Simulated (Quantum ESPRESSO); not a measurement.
# Band extrema and thermoelectric coefficients of Si, part 3 of 5

Aim: where do the bands of Si have their extrema, how heavy are electrons and holes, and what Seebeck coefficient follows?

Quantum ESPRESSO 7.5; DFT PBEsol, scalar-relativistic, plane waves, GBRV ultrasoft pseudopotentials.

So far, gap on the ground-state mesh (eV): step 2 (a first look on a coarse mesh) 0.594; step 3 (relaxation) 0.476. The relaxed cell has a = 5.432 Å (conventional setting).

## 4. Ground state

The self-consistent density of the unstrained cell, on which its band runs build.

The input, scf.in:

```
&CONTROL
  calculation = 'scf'
  prefix      = 'x'
  outdir      = './tmp'
  pseudo_dir  = './pseudo'
  tprnfor     = .true.
  tstress     = .true.
/
&SYSTEM
  ibrav       = 0
  nat         = 2
  ntyp        = 1
  ecutwfc     = 40.0
  ecutrho     = 240.0
  occupations = 'fixed'
  nbnd        = 6
/
&ELECTRONS
  conv_thr         = 1.0d-12
  mixing_beta      = 0.7
  electron_maxstep = 100
/
ATOMIC_SPECIES
 Si     28.0850  Si.upf
CELL_PARAMETERS angstrom
     0.000000000    2.716060276    2.716060276
     2.716060276    0.000000000    2.716060276
     2.716060276    2.716060276    0.000000000
ATOMIC_POSITIONS crystal
 Si     0.000000000   0.000000000   0.000000000
 Si     0.250000000   0.250000000   0.250000000
K_POINTS automatic
 10 10 10 0 0 0
```

Started as:

```sh
$ OMP_NUM_THREADS=1 mpirun -n 4 pw.x -nk 4 -in scf.in > scf.out
```

Output:

```text
[banner, memory and clock lines left out]
Program PWSCF v.7.5

     Message from routine setup:
     using ibrav=0 with symmetry is DISCOURAGED, use correct ibrav instead

     G-vector sticks info

     bravais-lattice index     =            0
     lattice parameter (alat)  =       7.2586  a.u.
     unit-cell volume          =     270.4237 (a.u.)^3
     number of atoms/cell      =            2
     number of atomic types    =            1
     number of electrons       =         8.00
     number of Kohn-Sham states=            6
     kinetic-energy cutoff     =      40.0000  Ry
     charge density cutoff     =     240.0000  Ry
     scf convergence threshold =      1.0E-12
     mixing beta               =       0.7000
     number of iterations used =            8  plain     mixing
     Exchange-correlation= SLA  PW   PSX  PSC
                           (   1   4  10   8   0   0   0)

     celldm(1)=   7.258607  celldm(2)=   0.000000  celldm(3)=   0.000000
     celldm(4)=   0.000000  celldm(5)=   0.000000  celldm(6)=   0.000000

     crystal axes: (cart. coord. in units of alat)
               a(1) = (   0.000000   0.707107   0.707107 )
               a(2) = (   0.707107   0.000000   0.707107 )
               a(3) = (   0.707107   0.707107   0.000000 )

     reciprocal axes: (cart. coord. in units 2 pi/alat)
               b(1) = ( -0.707107  0.707107  0.707107 )
               b(2) = (  0.707107 -0.707107  0.707107 )
               b(3) = (  0.707107  0.707107 -0.707107 )

     PseudoPot. # 1 for Si read from file:
     ./pseudo/Si.upf
     Pseudo is Ultrasoft + core correction, Zval =  4.0
     Using radial grid of  899 points,  6 beta functions with:
                l(1) =   0
                l(2) =   0
                l(3) =   1
                l(4) =   1
                l(5) =   2
                l(6) =   2
     Q(r) pseudized with  8 coefficients,  rinner =    0.900   0.900   0.900
                                                       0.900   0.900

     atomic species   valence    mass     pseudopotential
     Si                4.00    28.08500     Si( 1.00)

     48 Sym. Ops., with inversion, found (24 have fractional translation)

   Cartesian axes

     site n.     atom                  positions (alat units)
         1        Si     tau(   1) = (   0.0000000   0.0000000   0.0000000  )
         2        Si     tau(   2) = (   0.3535534   0.3535534   0.3535534  )

     number of k points=    47
                       cart. coord. in units 2pi/alat
        k(    1) = (   0.0000000   0.0000000   0.0000000), wk =   0.0020000
        k(    2) = (   0.0707107   0.0707107  -0.0707107), wk =   0.0160000
        k(    3) = (   0.1414214   0.1414214  -0.1414214), wk =   0.0160000
        k(    4) = (   0.2121320   0.2121320  -0.2121320), wk =   0.0160000
        k(    5) = (   0.2828427   0.2828427  -0.2828427), wk =   0.0160000
        k(    6) = (  -0.3535534  -0.3535534   0.3535534), wk =   0.0080000
        k(    7) = (   0.1414214  -0.0000000   0.0000000), wk =   0.0120000
        k(    8) = (   0.2121320   0.0707107  -0.0707107), wk =   0.0480000
        k(    9) = (   0.2828427   0.1414214  -0.1414214), wk =   0.0480000
        k(   10) = (   0.3535534   0.2121320  -0.2121320), wk =   0.0480000
        k(   11) = (  -0.2828427  -0.4242641   0.4242641), wk =   0.0480000
        k(   12) = (  -0.2121320  -0.3535534   0.3535534), wk =   0.0480000
        k(   13) = (  -0.1414214  -0.2828427   0.2828427), wk =   0.0480000
        k(   14) = (  -0.0707107  -0.2121320   0.2121320), wk =   0.0480000
        k(   15) = (   0.0000000  -0.1414214   0.1414214), wk =   0.0240000
        k(   16) = (   0.2828427  -0.0000000   0.0000000), wk =   0.0120000
[...]
k(   40) = (   0.0000000  -0.2828427   0.4242641), wk =   0.0480000
        k(   41) = (  -0.1414214  -0.5656854   0.7071068), wk =   0.0480000
        k(   42) = (  -0.0707107  -0.4949747   0.6363961), wk =   0.0960000
        k(   43) = (   0.0000000  -0.4242641   0.5656854), wk =   0.0480000
        k(   44) = (  -0.7071068   0.1414214   0.0000000), wk =   0.0240000
        k(   45) = (  -0.1414214  -0.4242641   0.7071068), wk =   0.0480000
        k(   46) = (  -0.0707107  -0.3535534   0.6363961), wk =   0.0480000
        k(   47) = (  -0.7071068   0.2828427   0.0000000), wk =   0.0240000

     Dense  grid:    16889 G-vectors     FFT dimensions: (  36,  36,  36)

     Smooth grid:     9305 G-vectors     FFT dimensions: (  32,  32,  32)

     Initial potential from superposition of free atoms

     starting charge       7.9987, renormalised to       8.0000
     Starting wfcs are    8 randomized atomic wfcs

     per-process dynamical memory:    15.4 Mb

     Self-consistent Calculation

     iteration #  1     ecut=    40.00 Ry     beta= 0.70
     Davidson diagonalization with overlap
     ethr =  1.00E-02,  avg # of iterations =  3.1

     Threshold (ethr) on eigenvalues was too large:
     Diagonalizing with lowered threshold

     Davidson diagonalization with overlap
     ethr =  6.37E-04,  avg # of iterations =  1.6

     total energy              =     -19.11703682 Ry
     estimated scf accuracy    <       0.05430389 Ry

     iteration #  2     ecut=    40.00 Ry     beta= 0.70
     Davidson diagonalization with overlap
     ethr =  6.79E-04,  avg # of iterations =  1.1

     total energy              =     -19.11964000 Ry
     estimated scf accuracy    <       0.00186088 Ry

     iteration #  3     ecut=    40.00 Ry     beta= 0.70
     Davidson diagonalization with overlap
     ethr =  2.33E-05,  avg # of iterations =  4.1

     total energy              =     -19.11990858 Ry
     estimated scf accuracy    <       0.00003504 Ry

     iteration #  4     ecut=    40.00 Ry     beta= 0.70
     Davidson diagonalization with overlap
     ethr =  4.38E-07,  avg # of iterations =  4.9

     total energy              =     -19.11994699 Ry
     estimated scf accuracy    <       0.00000034 Ry

     iteration #  5     ecut=    40.00 Ry     beta= 0.70
     Davidson diagonalization with overlap
     ethr =  4.24E-09,  avg # of iterations =  3.8

     total energy              =     -19.11994742 Ry
     estimated scf accuracy    <       0.00000003 Ry

     iteration #  6     ecut=    40.00 Ry     beta= 0.70
     Davidson diagonalization with overlap
     ethr =  3.22E-10,  avg # of iterations =  2.0

     total energy              =     -19.11994742 Ry
     estimated scf accuracy    <          1.5E-10 Ry

     iteration #  7     ecut=    40.00 Ry     beta= 0.70
     Davidson diagonalization with overlap
     ethr =  1.88E-12,  avg # of iterations =  4.5

     total energy              =     -19.11994742 Ry
     estimated scf accuracy    <          1.3E-11 Ry

     iteration #  8     ecut=    40.00 Ry     beta= 0.70
     Davidson diagonalization with overlap
     ethr =  1.63E-13,  avg # of iterations =  2.6

     End of self-consistent calculation

          k = 0.0000 0.0000 0.0000 (  1139 PWs)   bands (ev):

    -5.8430   6.1395   6.1395   6.1395   8.6600   8.6600

          k = 0.0707 0.0707-0.0707 (  1179 PWs)   bands (ev):

    -5.7117   4.9824   5.9385   5.9385   8.6588   8.9547

          k = 0.1414 0.1414-0.1414 (  1167 PWs)   bands (ev):

    -5.3241   3.1105   5.5551   5.5551   8.2921   9.4626

          k = 0.2121 0.2121-0.2121 (  1161 PWs)   bands (ev):

    -4.7063   1.3176   5.2195   5.2195   7.9252   9.6249

          k = 0.2828 0.2828-0.2828 (  1161 PWs)   bands (ev):

    -3.9544  -0.1657   5.0072   5.0072   7.6841   9.4997

          k =-0.3536-0.3536 0.3536 (  1170 PWs)   bands (ev):

    -3.4972  -0.8701   4.9358   4.9358   7.6016   9.4214

          k = 0.1414-0.0000 0.0000 (  1171 PWs)   bands (ev):

    -5.6677   5.1959   5.5546   5.5546   8.2645   9.4579

          k = 0.2121 0.0707-0.0707 (  1164 PWs)   bands (ev):

    -5.3644   3.6742   5.1166   5.2884   8.3197   9.5053

          k = 0.2828 0.1414-0.1414 (  1159 PWs)   bands (ev):

    -4.8189   1.9057   4.7970   4.8505   8.4490   9.4808

          k = 0.3536 0.2121-0.2121 (  1150 PWs)   bands (ev):

    -4.0911   0.3251   4.4362   4.6506   8.3044   9.4257

          k =-0.2828-0.4243 0.4243 (  1158 PWs)   bands (ev):

    -3.4437  -0.7203   4.1438   4.6855   8.2195   9.3861

          k =-0.2121-0.3536 0.3536 (  1157 PWs)   bands (ev):

    -3.6132  -0.4690   4.0135   4.8877   8.2843   9.5161

          k =-0.1414-0.2828 0.2828 (  1154 PWs)   bands (ev):

    -4.3482   0.8215   4.0719   5.2251   8.4929   9.7046

          k =-0.0707-0.2121 0.2121 (  1156 PWs)   bands (ev):

    -5.0271   2.4787   4.3466   5.6342   8.8079   9.4677

          k = 0.0000-0.1414 0.1414 (  1165 PWs)   bands (ev):

    -5.4946   4.0972   4.9597   5.9634   9.0190   9.0765

          k = 0.2828-0.0000 0.0000 (  1170 PWs)   bands (ev):

    -5.1458   3.5107   4.6367   4.6367   7.5197   9.9397

          k = 0.3536 0.0707-0.0707 (  1154 PWs)   bands (ev):

[...]
k = 0.4243 0.1414-0.1414 (  1156 PWs)   bands (ev):

[...]
k =-0.2121-0.4950 0.4950 (  1158 PWs)   bands (ev):

[...]
k =-0.1414-0.4243 0.4243 (  1163 PWs)   bands (ev):

[...]
k =-0.0707-0.3536 0.3536 (  1150 PWs)   bands (ev):

[...]
k = 0.0000-0.2828 0.2828 (  1159 PWs)   bands (ev):

[...]
k = 0.4243 0.0000-0.0000 (  1166 PWs)   bands (ev):

[...]
k = 0.4950 0.0707-0.0707 (  1149 PWs)   bands (ev):

[...]
k =-0.1414-0.5657 0.5657 (  1146 PWs)   bands (ev):

[...]
k =-0.0707-0.4950 0.4950 (  1150 PWs)   bands (ev):

[...]
k =-0.0000-0.4243 0.4243 (  1145 PWs)   bands (ev):

[...]
k = 0.5657-0.0000 0.0000 (  1154 PWs)   bands (ev):

[...]
k =-0.0707-0.6364 0.6364 (  1148 PWs)   bands (ev):

[...]
k = 0.0000-0.5657 0.5657 (  1152 PWs)   bands (ev):

[...]
k =-0.7071 0.0000 0.0000 (  1162 PWs)   bands (ev):

[...]
k = 0.2828 0.1414 0.0000 (  1154 PWs)   bands (ev):

[...]
k = 0.3536 0.2121-0.0707 (  1152 PWs)   bands (ev):

[...]
k =-0.2828-0.4243 0.5657 (  1156 PWs)   bands (ev):

[...]
k =-0.2121-0.3536 0.4950 (  1156 PWs)   bands (ev):

[...]
k = 0.4243 0.1414-0.0000 (  1152 PWs)   bands (ev):

[...]
k =-0.2121-0.4950 0.6364 (  1158 PWs)   bands (ev):

[...]
k =-0.1414-0.4243 0.5657 (  1158 PWs)   bands (ev):

[...]
k =-0.0707-0.3536 0.4950 (  1156 PWs)   bands (ev):

[...]
k = 0.0000-0.2828 0.4243 (  1149 PWs)   bands (ev):

[...]
k =-0.1414-0.5657 0.7071 (  1162 PWs)   bands (ev):

[...]
k =-0.0707-0.4950 0.6364 (  1153 PWs)   bands (ev):

[...]
k = 0.0000-0.4243 0.5657 (  1153 PWs)   bands (ev):

    -2.2636  -0.8814   1.7478   3.3970   8.2146  11.1671

          k =-0.7071 0.1414 0.0000 (  1156 PWs)   bands (ev):

    -1.6330  -1.6330   2.8437   2.8437   7.6068   7.6068

          k =-0.1414-0.4243 0.7071 (  1151 PWs)   bands (ev):

    -2.6795  -0.4282   2.1111   3.1101   9.4598   9.8167

          k =-0.0707-0.3536 0.6364 (  1162 PWs)   bands (ev):

    -2.1644  -0.9393   1.9509   2.8552   9.7225  10.0599

          k =-0.7071 0.2828 0.0000 (  1160 PWs)   bands (ev):

    -1.5362  -1.5362   2.3170   2.3170   9.4880   9.4880

     highest occupied, lowest unoccupied level (ev):     6.1395    6.6156

!    total energy              =     -19.11994742 Ry
     estimated scf accuracy    <          6.7E-13 Ry

     The total energy is the sum of the following terms:
     one-electron contribution =       5.10353829 Ry
     hartree contribution      =       1.09525767 Ry
     xc contribution           =      -8.52635749 Ry
     ewald contribution        =     -16.79238589 Ry

     convergence has been achieved in   8 iterations

     Forces acting on atoms (cartesian axes, Ry/au):

     atom    1 type  1   force =     0.00000000    0.00000000    0.00000000
     atom    2 type  1   force =    -0.00000000   -0.00000000   -0.00000000

     Total force =     0.000000     Total SCF correction =     0.000000

     Computing stress (Cartesian axis) and pressure

          total   stress  (Ry/bohr**3)                   (kbar)     P=        0.00
   0.00000001   0.00000000   0.00000000            0.00        0.00        0.00
   0.00000000   0.00000001   0.00000000            0.00        0.00        0.00
   0.00000000   0.00000000   0.00000001            0.00        0.00        0.00

     XML data file, charge density, pseudopotentials, collected wavefunctions
```

Run time: 2.6 s. Hardware: 4 MPI ranks of Arm Neoverse V1, shared host; peak memory 0.08 GiB.

At this level the gap is 0.48 eV on the k-mesh of the self-consistent run, which can miss the band edges.

## 5. Bands over the whole zone

Transport needs the bands over the whole zone. They are solved at fixed density on 18×18×18 points, with empty bands.

The input, nscf.in:

```
&CONTROL
  verbosity = 'high'
  calculation = 'nscf'
  prefix      = 'x'
  outdir      = './tmp'
  pseudo_dir  = './pseudo'
/
&SYSTEM
  nbnd = 12
  ibrav       = 0
  nat         = 2
  ntyp        = 1
  ecutwfc     = 40.0
  ecutrho     = 240.0
  occupations = 'fixed'
/
&ELECTRONS
  diago_full_acc = .true.
  diago_thr_init = 1.0d-9
  conv_thr         = 1.0d-12
  mixing_beta      = 0.7
  electron_maxstep = 100
/
ATOMIC_SPECIES
 Si     28.0850  Si.upf
CELL_PARAMETERS angstrom
     0.000000000    2.716060276    2.716060276
     2.716060276    0.000000000    2.716060276
     2.716060276    2.716060276    0.000000000
ATOMIC_POSITIONS crystal
 Si     0.000000000   0.000000000   0.000000000
 Si     0.250000000   0.250000000   0.250000000
K_POINTS automatic
 18 18 18 0 0 0
```

Started as:

```sh
$ OMP_NUM_THREADS=1 mpirun -n 4 pw.x -nk 4 -in nscf.in > nscf.out
```

Output:

```text
[banner, memory and clock lines left out]
Program PWSCF v.7.5

     Atomic positions and unit cell read from directory:
     ./tmp/x.save/

     Message from routine setup:
     using ibrav=0 with symmetry is DISCOURAGED, use correct ibrav instead

     G-vector sticks info

     bravais-lattice index     =            0
     lattice parameter (alat)  =       7.2586  a.u.
     unit-cell volume          =     270.4237 (a.u.)^3
     number of atoms/cell      =            2
     number of atomic types    =            1
     number of electrons       =         8.00
     number of Kohn-Sham states=           12
     kinetic-energy cutoff     =      40.0000  Ry
     charge density cutoff     =     240.0000  Ry
     Exchange-correlation= SLA  PW   PSX  PSC
                           (   1   4  10   8   0   0   0)

     celldm(1)=   7.258607  celldm(2)=   0.000000  celldm(3)=   0.000000
     celldm(4)=   0.000000  celldm(5)=   0.000000  celldm(6)=   0.000000

     crystal axes: (cart. coord. in units of alat)
               a(1) = (   0.000000   0.707107   0.707107 )
               a(2) = (   0.707107   0.000000   0.707107 )
               a(3) = (   0.707107   0.707107   0.000000 )

     reciprocal axes: (cart. coord. in units 2 pi/alat)
               b(1) = ( -0.707107  0.707107  0.707107 )
               b(2) = (  0.707107 -0.707107  0.707107 )
               b(3) = (  0.707107  0.707107 -0.707107 )

     PseudoPot. # 1 for Si read from file:
     ./pseudo/Si.upf
     Pseudo is Ultrasoft + core correction, Zval =  4.0
     Using radial grid of  899 points,  6 beta functions with:
                l(1) =   0
                l(2) =   0
                l(3) =   1
                l(4) =   1
                l(5) =   2
                l(6) =   2
     Q(r) pseudized with  8 coefficients,  rinner =    0.900   0.900   0.900
                                                       0.900   0.900

     atomic species   valence    mass     pseudopotential
     Si                4.00    28.08500     Si( 1.00)

     48 Sym. Ops., with inversion, found (24 have fractional translation)

   Cartesian axes

     site n.     atom                  positions (alat units)
         1        Si     tau(   1) = (   0.0000000   0.0000000   0.0000000  )
         2        Si     tau(   2) = (   0.3535534   0.3535534   0.3535534  )

   Crystallographic axes

     site n.     atom                  positions (cryst. coord.)
         1        Si     tau(   1) = (  0.0000000  0.0000000  0.0000000  )
         2        Si     tau(   2) = (  0.2500000  0.2500000  0.2500000  )

     number of k points=   195
                       cart. coord. in units 2pi/alat
        k(    1) = (   0.0000000   0.0000000   0.0000000), wk =   0.0003429
        k(    2) = (   0.0392837   0.0392837  -0.0392837), wk =   0.0027435
        k(    3) = (   0.0785674   0.0785674  -0.0785674), wk =   0.0027435
        k(    4) = (   0.1178511   0.1178511  -0.1178511), wk =   0.0027435
        k(    5) = (   0.1571348   0.1571348  -0.1571348), wk =   0.0027435
        k(    6) = (   0.1964186   0.1964186  -0.1964186), wk =   0.0027435
        [...]

                       cryst. coord.
        k(    1) = (   0.0000000   0.0000000   0.0000000), wk =   0.0003429
        k(    2) = (  -0.0000000  -0.0000000   0.0555556), wk =   0.0027435
        k(    3) = (  -0.0000000  -0.0000000   0.1111111), wk =   0.0027435
        k(    4) = (   0.0000000   0.0000000   0.1666667), wk =   0.0027435
        k(    5) = (  -0.0000000  -0.0000000   0.2222222), wk =   0.0027435
        k(    6) = (  -0.0000000  -0.0000000   0.2777778), wk =   0.0027435
        [...]

     Dense  grid:    16889 G-vectors     FFT dimensions: (  36,  36,  36)

     Smooth grid:     9305 G-vectors     FFT dimensions: (  32,  32,  32)

     Dynamical RAM for                 wfc:       0.21 MB

     Dynamical RAM for     wfc (w. buffer):       0.21 MB

     Dynamical RAM for           str. fact:       0.26 MB

     Dynamical RAM for           local pot:       0.00 MB

     Dynamical RAM for          nlocal pot:       0.63 MB

     Dynamical RAM for                qrad:       1.24 MB

     Dynamical RAM for          rho,v,vnew:       1.84 MB

     Dynamical RAM for           G-vectors:       1.04 MB

     Dynamical RAM for          h,s,v(r/c):       0.03 MB

     Dynamical RAM for          <psi|beta>:       0.01 MB

     Dynamical RAM for                 psi:       0.42 MB

     Dynamical RAM for                hpsi:       0.42 MB

     Dynamical RAM for                spsi:       0.42 MB

     Dynamical RAM for      wfcinit/wfcrot:       0.43 MB

     Dynamical RAM for           addusdens:      12.30 MB

     The potential is recalculated from file :
     ./tmp/x.save/charge-density

     Starting wfcs are    8 randomized atomic wfcs +    4 random wfcs

     Band Structure Calculation
     Davidson diagonalization with overlap

     Computing kpt #:     1  of    49 on this pool

     Computing kpt #:     2  of    49 on this pool

     Computing kpt #:     3  of    49 on this pool

     Computing kpt #:     4  of    49 on this pool

     Computing kpt #:     5  of    49 on this pool

     Computing kpt #:     6  of    49 on this pool

     Computing kpt #:     7  of    49 on this pool

     Computing kpt #:     8  of    49 on this pool

     Computing kpt #:     9  of    49 on this pool

     Computing kpt #:    10  of    49 on this pool

     Computing kpt #:    11  of    49 on this pool

     Computing kpt #:    12  of    49 on this pool

     Computing kpt #:    13  of    49 on this pool

     Computing kpt #:    14  of    49 on this pool

     Computing kpt #:    15  of    49 on this pool

     Computing kpt #:    16  of    49 on this pool

[...]
Computing kpt #:    42  of    49 on this pool

     Computing kpt #:    43  of    49 on this pool

     Computing kpt #:    44  of    49 on this pool

     Computing kpt #:    45  of    49 on this pool

     Computing kpt #:    46  of    49 on this pool

     Computing kpt #:    47  of    49 on this pool

     Computing kpt #:    48  of    49 on this pool

     Computing kpt #:    49  of    49 on this pool

     ethr =  1.00E-09,  avg # of iterations = 35.2

     End of band structure calculation

          k = 0.0000 0.0000 0.0000 (  1139 PWs)   bands (ev):

    -5.8430   6.1395   6.1395   6.1395   8.6600   8.6600   8.6600   9.4387
    13.8404  13.8404  13.8493  17.2412

          k = 0.0393 0.0393-0.0393 (  1179 PWs)   bands (ev):

    -5.8024   5.7020   6.0708   6.0708   8.7191   8.7602   8.7602   9.7417
    13.6994  13.6994  14.0312  17.0734

          k = 0.0786 0.0786-0.0786 (  1185 PWs)   bands (ev):

    -5.6811   4.7823   5.8989   5.8989   8.6275   9.0126   9.0126  10.5530
    13.4072  13.4072  14.5126  16.7297

          k = 0.1179 0.1179-0.1179 (  1173 PWs)   bands (ev):

    -5.4808   3.7407   5.6847   5.6847   8.4263   9.3107   9.3107  11.5269
    13.1769  13.1769  15.0090  16.6150

     [... levels at further points cut ...]
          k =-0.7071 0.3143-0.0000 (  1156 PWs)   bands (ev):

    -1.5242  -1.5242   2.2625   2.2625   9.9469   9.9469  11.4832  11.4832
    16.6653  16.6653  19.1014  19.1014

     highest occupied, lowest unoccupied level (ev):     6.1395    6.6155

     XML data file, pseudopotentials, collected wavefunctions
```

Wall time 8.3 s (4 MPI ranks); peak memory 0.08 GiB; 33 s of CPU time.

Numbers from this step:

```
gap on the band mesh : 0.4761 eV
```

(Part 3 of 5 ends here.)

[Launcher and loader lines and one remark on files are left out of these logs.]

[Logs are printed without paths, hosts, clocks, repeated set-up lines and the standing remarks that a program may print on its own settings, such as how far it seeks lower states.]

[Hosts, paths, dates, database ids (printed as entryN), source tags and the programs' standing remarks are cut or masked in the printed files.]
